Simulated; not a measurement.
# Calculated records

```json
{"subject": "Work function of Nb(110): what the settings cost and change", "lattice_ang": [[2.3335, -1.65, 0.0], [2.3335, 1.65, 0.0], [0.0, 0.0, 32.0007]], "atoms": [["Nb", 0.0, 0.0, 0.2812], ["Nb", 0.5, 0.5, 0.3542], ["Nb", 0.0, 0.0, 0.4271], ["Nb", 0.5, 0.5, 0.5], ["Nb", 0.0, 0.0, 0.5729], ["Nb", 0.5, 0.5, 0.6458], ["Nb", 0.0, 0.0, 0.7188]], "method": "plane-wave DFT, PBE, built-in PAW (and 8 further levels or steps)", "program": "unnamed code", "settings_of_one_run": "metal Nb, face 110, setting PBE, built-in PAW (420 eV)", "cost": "11 runs, 65 min in all on 2 threads of Arm Neoverse N1, shared host (the runs of this entry)", "notes": "The program’s warnings: xc potential rough in thin density. The ladder’s slabs use the tabulated experimental lattice constant (two decimals; a low-temperature value for the alkali metals).", "results": {"work_function_pbe_dft_paw_420_ev": "4.542 eV", "work_function_lda_dft_paw_420_ev": "4.789 eV", "work_function_rpbe_dft_paw_420_ev": "4.409 eV", "work_function_r2scan_dft_paw_500_ev": "4.622 eV", "work_function_lda_norm_conserving_1116_ev": "4.792 eV", "work_function_pbe_all_layers_relaxed": "4.495 eV", "work_function_pbe_with_spin_orbit_coupling_420_ev": "4.542 eV"}}
```

[Logs are printed without paths, hosts, clocks, repeated set-up lines and the standing remarks that a program may print on its own settings, such as how far it seeks lower states.]

[Hosts, paths, dates, database ids (printed as entryN), source tags and the programs' standing remarks are cut or masked in the printed files.]

[Maps of the electrostatic potential energy from the program leave out the sawtooth potential of an applied field or a dipole correction, so their vacuum need not be flat; planar profiles and work functions include it.]
